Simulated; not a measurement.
## Band gap of MgI2/MgI2 (1T bilayer) from density functionals to GW

What gap does each level of theory give for MgI2/MgI2 (1T bilayer), and in what time?

Method: density functionals, hybrids and G0W0, plane waves, PAW.

## Step 1: The structure

The cell holds 6 atoms: 2 Mg and 4 I. Cell: a = 4.129 Å, b = 4.129 Å, c = 43.600 Å, α = 90.0°, β = 90.0°, γ = 120.0°. It derives from I2Mg1. Regions: layer 1 (MgI2), 3 atoms (1 Mg and 2 I); layer 2 (MgI2), 3 atoms (1 Mg and 2 I). Vacuum lies along c.

The structure was relaxed with PBE-D3(BJ). At the settings of the band run the largest force is still 0.10 eV/Å. The runs that relaxed it are not among those shown. Spin-orbit coupling is left out unless a step names it. The default PAW set here is soft_2. Its files were made with PBE. The Coulomb interaction is cut off across the vacuum.

## Step 2: PBE on the 6×6×1 mesh

Levels along a band path and on the mesh show where this functional puts the band edges.

This step: DFT, PBE, plane waves, PAW.

input.yaml reads:

```yaml
crystal:
  lattice:
    - [4.1287612914, 0.0, 0.0]
    - [-2.0643806457, 3.5756121646, 0.0]
    - [0.0, 0.0, 43.6]
  atoms:
    - { symbol: Mg, position: [0.0, 0.0, 0.4214988166] }
    - { symbol: I, position: [0.3333333333, 0.6666666667, 0.4599594424] }
    - { symbol: I, position: [0.6666666667, 0.3333333333, 0.382969113] }
    - { symbol: Mg, position: [0.6666666667, 0.3333333333, 0.5784963122] }
    - { symbol: I, position: [0.3333333333, 0.6666666667, 0.617030887] }
    - { symbol: I, position: [0.0, 0.0, 0.5400439297] }
  periodic: [true, true, false]
kpoints:
  mp_grid: { grid: [6, 6, 1] }
  band_path:
    path:
      - [0, 0, 0]
      - [0.5, 0, 0]
      - [0.3333333333333, 0.3333333333333, 0]
      - [0, 0, 0]
    npoints: 10
hamiltonian:
  xc: pbe
scf:
  occupations: { method: fermi_dirac, width: 0.02 }
  n_extra_bands: 6
output:
  eigenvalues: true
  forces: true
  stress: true
  write_density: true
  write_potential: true
  elf: true
  volumetric_format: npy
```

Run with:

```console
$ dft run input.yaml --threads 4 --pin off --max-ram 17510MiB --backend cpu --events-out ev --progress --plain --runs-dir out
```

Numbers of over 12 decimals in the logs are rounded to 6 here.

Output:

```text
scf.n_extra_bands = 6 over 44 filled bands (N_el = 88.0): the run solves 50 bands
Engine: dft, aarch64-unknown-linux-gnu
Pseudopotentials: kind: paw
Pseudopotential: Mg, paw, valence charge 10, recommended cutoff 420 eV (normal), Mg.paw
Pseudopotential: I, paw, valence charge 17, recommended cutoff 420 eV (normal), I.paw
Functional definition: PBE
  parameter kappa = 0.804
  parameter beta = 0.066725
  exchange = pbe_x(kappa = kappa, mu = beta*pi^2/3)
  correlation = pbe_c(beta = beta)
Crystal: 6 atoms, lattice volume = 643.660 Å³
Basis set: ecut = 420 eV, 12409 PW (Γ), exchange–correlation on 60×60×600 points (8 copies of the dense FFT grid, shifted against one another)
Bands: 50, of which v1, the nominal top of the filled ones, is band 44 counted from 1 (43 counted from 0)
Symmetry: 6 space group operations
Space group: P3m1 (ITA 156), of the structure as read, at distance tolerance 8.6e-5 Å
k-points: 7 of 36 (time reversal used)
Non-local potential: Mg, projectors of the file, l = 0: 3, l = 1: 2, l = 2: 1
Non-local potential: I, projectors of the file, l = 0: 2, l = 1: 2, l = 2: 2, l = 3: 2
PAW form: soft (Blöchl's): semilocal exchange-correlation on the pseudo side does not see the compensation charge
PAW one-centre angular grid: Mg, 110 points (default); XC on 64 Gauss nodes
PAW one-centre angular grid: I, 590 points (default); XC on 64 Gauss nodes
Initial density: superposition of atomic densities (neutral atoms: chi_scale 0, normalization atom), corrected by the library's trained network
Initial wavefunctions: pseudopotential atomic-orbital guess
Functional: x = pbe(κ = 0.804, μ = 0.219515), c = pbe(β = 0.066725)
SCF iter   1: F=—  HF=-33905.568714 eV  |F-HF|=—  |Δ(HF+E_count)|=         —  Δρ=5.10e-4  dr2=5.07e-3  ethr=1.77e-3  ⟨swp⟩=23.7  Hψ=2429  notcnv=0
preconditioner: auto → Resta (q_TF=auto, 1.958 Å⁻¹)  ε∞=1.8  [insulator: Δε(μ)=3.527 eV  Ē_g=9.455 eV  σ=0.020 eV  W_gap=1.00  n_scr=92 (ndim 8)  ℏωp=8.3 eV  f_vac=0.681  D(μ)=0.00/eV (n_scr^D=0)  ε∞_Penn≈1.8  vacuum switching on, ρ_ref=6.5e-3 e/Å³]
SCF iter   2: F=—  HF=-33905.565327 eV  |F-HF|=—  |Δ(HF+E_count)|=   3.39e-3  Δρ=2.86e-4  dr2=9.42e-4  ethr=5.76e-6  ⟨swp⟩=4.6  Hψ=945  notcnv=0  defer=10
SCF iter   3: F=—  HF=-33905.565510 eV  |F-HF|=—  |Δ(HF+E_count)|=   1.83e-4  Δρ=1.30e-4  dr2=2.29e-4  ethr=1.07e-6  ⟨swp⟩=3.0  Hψ=529  notcnv=0  defer=10
SCF iter   4: F=—  HF=-33905.565651 eV  |F-HF|=—  |Δ(HF+E_count)|=   1.41e-4  Δρ=4.69e-5  dr2=2.97e-5  ethr=2.60e-7  ⟨swp⟩=3.0  Hψ=490  notcnv=0  defer=10
SCF iter   5: F=—  HF=-33905.565622 eV  |F-HF|=—  |Δ(HF+E_count)|=   2.93e-5  Δρ=1.68e-5  dr2=1.76e-6  ethr=3.37e-8  ⟨swp⟩=2.7  Hψ=492  notcnv=0  defer=10
SCF iter   6: F=—  HF=-33905.565625 eV  |F-HF|=—  |Δ(HF+E_count)|=   3.75e-6  Δρ=4.81e-6  dr2=2.09e-7  ethr=2.00e-9  ⟨swp⟩=3.0  Hψ=655  notcnv=0  defer=10
SCF iter   7: F=-33905.565626 eV  HF=-33905.565626 eV  |F-HF|=1.52e-7  |Δ(HF+E_count)|=   1.92e-7  Δρ=1.85e-6  dr2=6.15e-8  ethr=1.14e-10  ⟨swp⟩=27.0  Hψ=3378  notcnv=0
SCF 1 converged in 7 iterations: F = -33905.565626 eV  dr2 = 6.15e-8
[...]
NSCF: frozen V_eff on 31 k-points
WARN: The input density's exchange-correlation potential varies sharply where the density is thin. Do not read a vacuum level from v_tot or v_xc, or from such a field of the output density. On a cell that repeats whose density bears no net charge and no dipole along the vacuum's axis use v_es (v_loc + v_h of the components); under efield.dipole_correction with no amplitude use v_es + v_field, which holds any external [...]
SCF converged after 7 iterations
Free energy (F): -33905.565626 eV
Harris-Foulkes:  -33905.565626 eV  (|F-HF|=1.52e-7)
Internal energy: -33905.565626 eV  (E = F + TS)
E sigma→0 (E₀):  -33905.565626 eV
Fermi energy:    -4.556999 eV
--- Per-component energies (eV) ---
  E_band       = -3232.811418
  E_kinetic    = 908.168330
  E_local      = -323194.894305  (includes V_loc(G=0)·N_el)
  E_nonlocal   = -171.205397
  E_hartree    = 160771.153922
  E_xc         = -570.587598
  E_vxc        = -589.711919  (∫ρ·V_xc dr)
  E_paw        = -19852.594312  (= ΣΔE_a)
  E_vpaw       = -1727.506923  (= ΣTr[D̂ρ^β])
  E_aug_tail   = -0.000062  (compensation charges beyond the density's cutoff)
  E_ewald      = 148204.393796
  E_smearing   = -0.000000  (= −TS)
  E_closure    = 0.000000  (closes the sum)
  Σ components = -33905.565626   (vs F -33905.565626, Δ=0.00e0)
--- Forces (eV/Å), atoms counted from 1 ---
  atom   1  Mg     0.00000000     0.00000000    -0.02658483
  atom   2  I      0.00000000     0.00000000    -0.00648231
  atom   3  I      0.00000000     0.00000000    -0.10239486
  atom   4  Mg    -0.00000000     0.00000000     0.02614076
  atom   5  I      0.00000000     0.00000000     0.10266124
  atom   6  I      0.00000000     0.00000000     0.00669009
  max |Σ_I F_I| component: 3.01e-5 eV/Å
--- 2D stress c σ (N/m, compression-positive) ---
        1.945638       0.000000       0.000000
        0.000000       1.945638       0.000000
        0.000000       0.000000       0.000000
  P = ½ c Tr σ = 1.9456 N/m
--- Band table (eV; the first three rows and the last of 7) ---
  k-point 0: bands = [... 40 lower, -6.3805, -6.3805, -6.3266, -6.3266, -2.3709, -1.8828 (-1.8828°), -1.4303 (-1.4303°), -1.3668 (-1.3668°), ... 2 higher]
  k-point 1: bands = [... 40 lower, -6.8930, -6.6036, -6.4892, -6.4054, -1.6279 (-1.6279°), -1.5064 (-1.5064°), -0.8404 (-0.8405°), -0.7249 (-0.7250°), ... 2 higher]
  k-point 2: bands = [... 40 lower, -7.0811, -6.8005, -6.7602, -6.6448, -2.3234, -2.2038, -0.9826, -0.7620, ... 2 higher]
  k-point 6: bands = [... 40 lower, -7.3516, -7.1721, -7.1646, -6.9946, -1.9716, -1.9145, -0.2631, 0.0122, ... 2 higher]
  ° read free of the cell's end (the report's vacuum.weakly_bound_levels)
```

Run time: 22 s. Hardware: 4 threads of Arm Neoverse V1, shared host; peak memory 1.4 GiB; 87 s of CPU time.

In the SCF lines HF is the Harris–Foulkes energy and dr2 the Hartree energy of the density residual, in eV; the loop may stop once dr2 is under the threshold and the program's other checks hold. Hψ counts applications of the Hamiltonian.

Numbers from this step:

| Property | Result |
| --- | --- |
| filled bands | 44 |
| gap | 3.545 eV |
| valence top at | Γ |
| conduction bottom at | M |
| least direct gap | 3.956 eV |
| cell height | 43.6 Å |
| thickness between outer atoms | 10.21 Å |
| ionisation potential (top face) | 6.329 eV |
| electron affinity (top face) | 2.784 eV |

Over mesh and path the gap is 3.545 eV, from k = Γ to k = (0.500, 0.000, 0.000). The least direct gap found is 3.956 eV, at k = Γ. The program's warnings for this run: xc potential rough in thin density.

## Step 3: PBE+SOC on the 6×6×1 mesh

This run has two-component orbitals with spin-orbit coupling.

This step: DFT, PBE with spin-orbit coupling, plane waves, PAW.

input.yaml, the sections that differ from step 2:

```yaml
kpoints:
  mp_grid: { grid: [6, 6, 1] }
  band_path:
    path: [[0.0, 0.0, 0.0], [0.5, 0.0, 0.0], [0.3333333333, 0.3333333333, 0.0]]
    npoints: 1
scf:
  occupations: { method: fixed }
  n_extra_bands: 12
magnetization:
  noncollinear: true
  spin_orbit: true
# crystal, hamiltonian, output: as in step 2
```

Output:

```text
[...]
non-collinear run that drives no moment, with spin-orbit: no starting moment large enough to seed its density (crystal.atoms[].spin), no starting occupations that ask for one, no magnetisation constraint and no magnetic field, so the semilocal B_xc is pinned to zero
Crystal: 6 atoms, lattice volume = 643.660 Å³
Basis set: ecut = 420 eV, 12409 PW (Γ), exchange–correlation on 60×60×600 points (8 copies of the dense FFT grid, shifted against one another)
Bands: 100, of which v1, the nominal top of the filled ones, is band 88 counted from 1 (87 counted from 0)
Symmetry: 6 space group operations + 6 with time reversal
[...]
k-points: 7 of 36 (time reversal used)
Projection manifold: j_resolved (fully-relativistic pseudo-atomic orbitals)
[...]
iter 1 solved again at ethr=1.23e-3 eV; its pass at ethr=3.10e-3 eV (dr2=1.08e0 eV) is discarded
[...]
atom   5  I      0.00000000     0.00000000     0.11418251
  atom   6  I      0.00000000     0.00000000    -0.00491981
  max |Σ_I F_I| component: 2.33e-6 eV/Å
--- 2D stress c σ (N/m, compression-positive) ---
        2.039309       0.000000       0.000000
        0.000000       2.039309       0.000000
        0.000000       0.000000       0.000000
  P = ½ c Tr σ = 2.0393 N/m
--- Band table (eV; the first three rows and the last of 7) ---
  k-point 0: bands = [... 84 lower, -6.0173, -6.0173, -5.9605, -5.9605, -2.3583, -2.3583, -1.8694 (-1.8694°), -1.8694 (-1.8694°), ... 8 higher]
  k-point 1: bands = [... 84 lower, -6.3280, -6.3147, -6.1640, -6.1582, -1.6204 (-1.6204°), -1.6154 (-1.6154°), -1.4999 (-1.4999°), -1.4954 (-1.4954°), ... 8 higher]
  k-point 2: bands = [... 84 lower, -6.5727, -6.5603, -6.3958, -6.3911, -2.3193, -2.3079, -2.2006, -2.1878, ... 8 higher]
  k-point 6: bands = [... 84 lower, -7.0504, -7.0267, -6.9576, -6.9091, -1.9739, -1.9734, -1.9142, -1.9037, ... 8 higher]
  ° read free of the cell's end (the report's vacuum.weakly_bound_levels)
[key lines of the parts left out:]
SCF converged after 9 iterations
Magnetization: |M| = 0.0000 μB,  M = (+0.0000, +0.0000, +0.0000) μB
Free energy (F): -33917.787065 eV
Fermi energy:    -5.960488 eV
```

Elapsed: 95 s, on 4 threads; peak memory 4.1 GiB; 6.3 min of CPU time.

This step gave:

```yaml
gap: 3.189 eV
valence_top_at: Γ
conduction_bottom_at: M
least_direct_gap: 3.602 eV
cell_height: 43.6 Å
thickness_between_outer_atoms: 10.21 Å
ionisation_potential_top_face: 5.964 eV
electron_affinity_top_face: 2.774 eV
```

Over mesh and listed points the gap is 3.189 eV, from k = Γ to k = (0.500, 0.000, 0.000). The least direct gap found is 3.602 eV, at k = Γ. PBE+SOC against PBE: 3.189 − 3.545 = −0.356 eV, with the same mesh, set of files (read in its fully relativistic form for the spin-orbit run) and cutoff, and both edges at the same k points. The spin-orbit run sees mesh and listed points alone, so its gap is an upper bound: the coupling can move an edge off these points, the more so as this crystal has no centre of inversion, and the change over the zone, its sign included where it is small, is not known.

## Step 4: HSE06 on the 3×3×1 mesh

HSE06 mixes in a quarter of exact exchange at short range.

This step: DFT, HSE06, plane waves, PAW.

Changes to input.yaml since step 3:

```diff
@@ -14,3 +14,3 @@
 kpoints:
-  mp_grid: { grid: [6, 6, 1] }
+  mp_grid: { grid: [3, 3, 1] }
   band_path:
@@ -19,16 +19,7 @@
 hamiltonian:
-  xc: pbe
+  xc: hse06
 scf:
   occupations: { method: fixed }
-  n_extra_bands: 12
-magnetization:
-  noncollinear: true
-  spin_orbit: true
+  n_extra_bands: 6
 output:
   eigenvalues: true
-  forces: true
-  stress: true
-  write_density: true
-  write_potential: true
-  elf: true
-  volumetric_format: npy
```

Output:

```text
[...]
davidson cushion auto → on  (no smearing: the cushion is to keep the highest requested band from converging to the state above it; pin scf.eigensolver.cushion to override)
Crystal: 6 atoms, lattice volume = 643.660 Å³
Basis set: ecut = 420 eV, 12409 PW (Γ)
Bands: 50, of which v1, the nominal top of the filled ones, is band 44 counted from 1 (43 counted from 0)
Symmetry: 6 space group operations
[...]
k-points: 3 of 9 (time reversal used)
[...]
Internal energy: -33925.135667 eV  (E = F + TS)
E sigma→0 (E₀):  -33925.135667 eV
Fermi energy:    -6.979303 eV
[...]
--- Band table (eV) ---
  k-point 0: bands = [... 40 lower, -7.0383, -7.0383, -6.9793, -6.9793, -1.9793, -1.4892, -1.0817, -1.0089, ... 2 higher]
  k-point 1: bands = [... 40 lower, -7.7766, -7.4726, -7.4412, -7.3172, -1.9898, -1.8705, -0.6623, -0.4405, ... 2 higher]
  k-point 2: bands = [... 40 lower, -8.0654, -7.8748, -7.8632, -7.6835, -1.6321, -1.5648, 0.0895, 0.3808, ... 2 higher]
  the weakly bound empty levels are not read free of the cell's end (exact_exchange)
[key lines of the parts left out:]
Free energy (F): -33925.135667 eV
```

It took 2.1 min on 4 threads; peak memory 5 GiB; 7.9 min of CPU time.

Numbers from this step:

```yaml
gap: 4.500 eV
valence_top_at: Γ
conduction_bottom_at: M
least_direct_gap: 4.972 eV
ionisation_potential_top_face: 6.983 eV
electron_affinity_top_face: 2.483 eV
exact_exchange_fraction: 0.25
```

Over mesh and listed points the gap is 4.500 eV, from k = Γ to k = (0.500, 0.000, 0.000). The least direct gap found is 4.972 eV, at k = (0.500, 0.000, 0.000). On the 3×3×1 mesh alone the same run gives 4.990 eV, so that mesh misses an edge of HSE06: 4.990 − 4.500 = +0.490 eV. HSE06 against PBE: 4.500 − 3.545 = +0.955 eV. The runs also differ in mesh (6×6×1 and 3×3×1), so how much of this comes from the functional alone is not known.

## Step 5: G0W0@PBE, 3×3×1 mesh, 949 empty bands, screening to 75 eV

G0W0 replaces the xc potential by a self-energy built once from the orbitals of the start. Levels are corrected in the window of bands that the input names, at points of the mesh.

This step: G0W0 on PBE, plane waves, PAW.

Changes to input.yaml since step 4:

```diff
@@ -15,11 +15,12 @@
   mp_grid: { grid: [3, 3, 1] }
-  band_path:
-    path: [[0.0, 0.0, 0.0], [0.5, 0.0, 0.0], [0.3333333333, 0.3333333333, 0.0]]
-    npoints: 1
 hamiltonian:
-  xc: hse06
+  xc: pbe
 scf:
   occupations: { method: fixed }
-  n_extra_bands: 6
-output:
-  eigenvalues: true
+  convergence: { dr2_threshold: 1.0e-10 }
+gw:
+  n_empty_bands: 949
+  ecut_chi: 75.0
+  qp_bands: [v2, c2]
+  qp_kpoints: band_edges
+  screening: { model: contour_deformation }
```

Output:

```text
[...]
Crystal: 6 atoms, lattice volume = 643.660 Å³
Basis set: ecut = 420 eV, 12409 PW (Γ)
Bands: 53, of which v1, the nominal top of the filled ones, is band 44 counted from 1 (43 counted from 0)
Symmetry: 6 space group operations
[...]
k-points: 3 of 9 (time reversal used)
[...]
1    45     -2.3106    -6.4259    -3.4771   -10.5927  0.8061    -1.6146    -1.6209  root
     1    46     -2.1901    -6.3068    -3.5081   -10.5162  0.8055    -1.4822    -1.4889  root
     2    43     -7.1329   -16.9568     1.8604   -13.9760  0.7822    -8.2743    -8.2532  root
     2    44     -6.9626   -17.1378     1.8057   -14.2231  0.7836    -8.0920    -8.0715  root
     2    45     -1.9587    -6.7923    -3.4126   -10.8967  0.8053    -1.2605    -1.2669  root
     2    46     -1.9035    -7.0071    -3.4365   -11.1626  0.8041    -1.1775    -1.1845  root
[key lines of the parts left out:]
SCF converged after 11 iterations
Free energy (F): -33905.282277 eV
Fermi energy:    -6.294253 eV
```

The job ended after 12 min (4 threads; peak memory 13 GiB).

Numbers from this step:

```
bands summed                                    : 993
plane waves in the screening matrix             : 895
G0W0 gap over the corrected points              : 5.698 eV
k of the valence top                            : 0, 0, 0
k of the conduction bottom                      : 0, 0, 0
starting gap on the mesh                        : 3.943 eV
Z at the valence top                            : 0.7866
Z at the conduction bottom                      : 0.8177
least direct G0W0 gap over the corrected points : 5.698 eV
```

Over all 3 irreducible mesh points the G0W0 gap is 5.698 eV, direct, at k = Γ. The PBE gap of this run on the mesh is 3.943 eV. The two states that bound the G0W0 gap lie that far apart at the start, so the correction of the gap is 5.698 − 3.943 = +1.755 eV.

## Step 6: Gap and time by level

Each gap is the least one over the points named; times are wall times on shared hosts, not benchmarks. A G0W0 time includes the run's own self-consistent start. Runs with listed points see these and the mesh alone, so an edge that moves elsewhere is missed. Rows marked * are further runs, not shown as steps, whose inputs differ from the G0W0 step on the same start in the columns given; solver thresholds can differ too.

```csv
level,mesh,"files, cutoff","bands summed, screening",points,gap (eV),valence top,conduction bottom,least direct gap (eV),time
PBE,6×6×1,"soft_2 PAW, 420 eV",-,mesh and path,3.545,Γ,"(0.500, 0.000, 0.000)",3.956,22 s
PBE+SOC,6×6×1,"soft_2 PAW, 420 eV",-,mesh and listed points,3.189,Γ,"(0.500, 0.000, 0.000)",3.602,95 s
HSE06,3×3×1,"soft_2 PAW, 420 eV",-,mesh and listed points,4.500,Γ,"(0.500, 0.000, 0.000)",4.972,2.1 min
G0W0@PBE*,3×3×1,"soft_2 PAW, 420 eV","427, 41 eV",all 3 irreducible mesh points,5.506,Γ,Γ,5.506,2.1 min
G0W0@PBE,3×3×1,"soft_2 PAW, 420 eV","993, 75 eV",all 3 irreducible mesh points,5.698,Γ,Γ,5.698,12 min
```

## Step 7: What came out

| Item | Value |
| --- | --- |
| PBE, over mesh and path | 3.545 eV |
| PBE+SOC, over mesh and listed points | 3.189 eV |
| HSE06, over mesh and listed points | 4.500 eV |
| G0W0@PBE (993 bands, 3×3×1), over all 3 irreducible mesh points | 5.698 eV |
| known limits | finite bands, screening cutoff and k mesh; no spin-orbit coupling in G0W0 |

The rows run from 3.189 eV (PBE+SOC) to 5.698 eV (G0W0@PBE (993 bands, 3×3×1)). They differ in mesh, bands and screening cutoff of G0W0 and the points over which the gap was sought as well as in level, so only pairs that share these are like for like. PBE+SOC against PBE: 3.189 − 3.545 = −0.356 eV, with the same mesh, set of files (read in its fully relativistic form for the spin-orbit run) and cutoff, and both edges at the same k points. The spin-orbit run sees mesh and listed points alone, so its gap is an upper bound: the coupling can move an edge off these points, the more so as this crystal has no centre of inversion, and the change over the zone, its sign included where it is small, is not known. G0W0@PBE (993 bands, 3×3×1) moves the gap of its own start on the mesh by 5.698 − 3.943 = +1.755 eV, between the same two levels. Over mesh and path, PBE puts the conduction bottom at k = (0.500, 0.000, 0.000), where no G0W0 correction was computed. The G0W0 gap over the whole zone is therefore not known from this run; at its settings it can only be equal to or under the 5.698 eV found, and no correction is carried over from another point. For the start itself the gap is 3.545 eV over mesh and path and 3.943 eV on the mesh of the G0W0 run, in runs that differ in mesh (6×6×1 and 3×3×1). What spin-orbit coupling does to the G0W0 levels was not computed, so no sum with the G0W0 gap is formed. For G0W0@PBE: from 427 bands and 41 eV to 993 bands and 75 eV the gap moves by 5.698 − 5.506 = +0.192 eV; bands and screening cutoff rise together, so their parts are not told apart. Two runs can't test a law of convergence, so the limit is not known. The G0W0 runs are scalar-relativistic. No pair of G0W0 runs that differ in the mesh alone is shown (3×3×1 is a supercell whose nearest images lie 12 Å apart), so the error from the mesh is not known here. G0W0 is shown with one set of atomic data (soft_2 PAW), so the error from the files is not known here.

[Paths, hosts, dates, memory and timing lines, banners, echoed tables and standing remarks are left out of the program output.]

[Logs are printed without paths, hosts, clocks, repeated set-up lines and the standing remarks that a program may print on its own settings, such as how far it seeks lower states.]

[Runs of the session that timed out or met a known fault of the program may be left out.]

[Cells called generated may have been cut or substituted from an entry of the Crystallography Open Database or the Materials Project.]

[Hosts, paths, dates, database ids (printed as entryN), source tags and the programs' standing remarks are cut or masked in the printed files.]
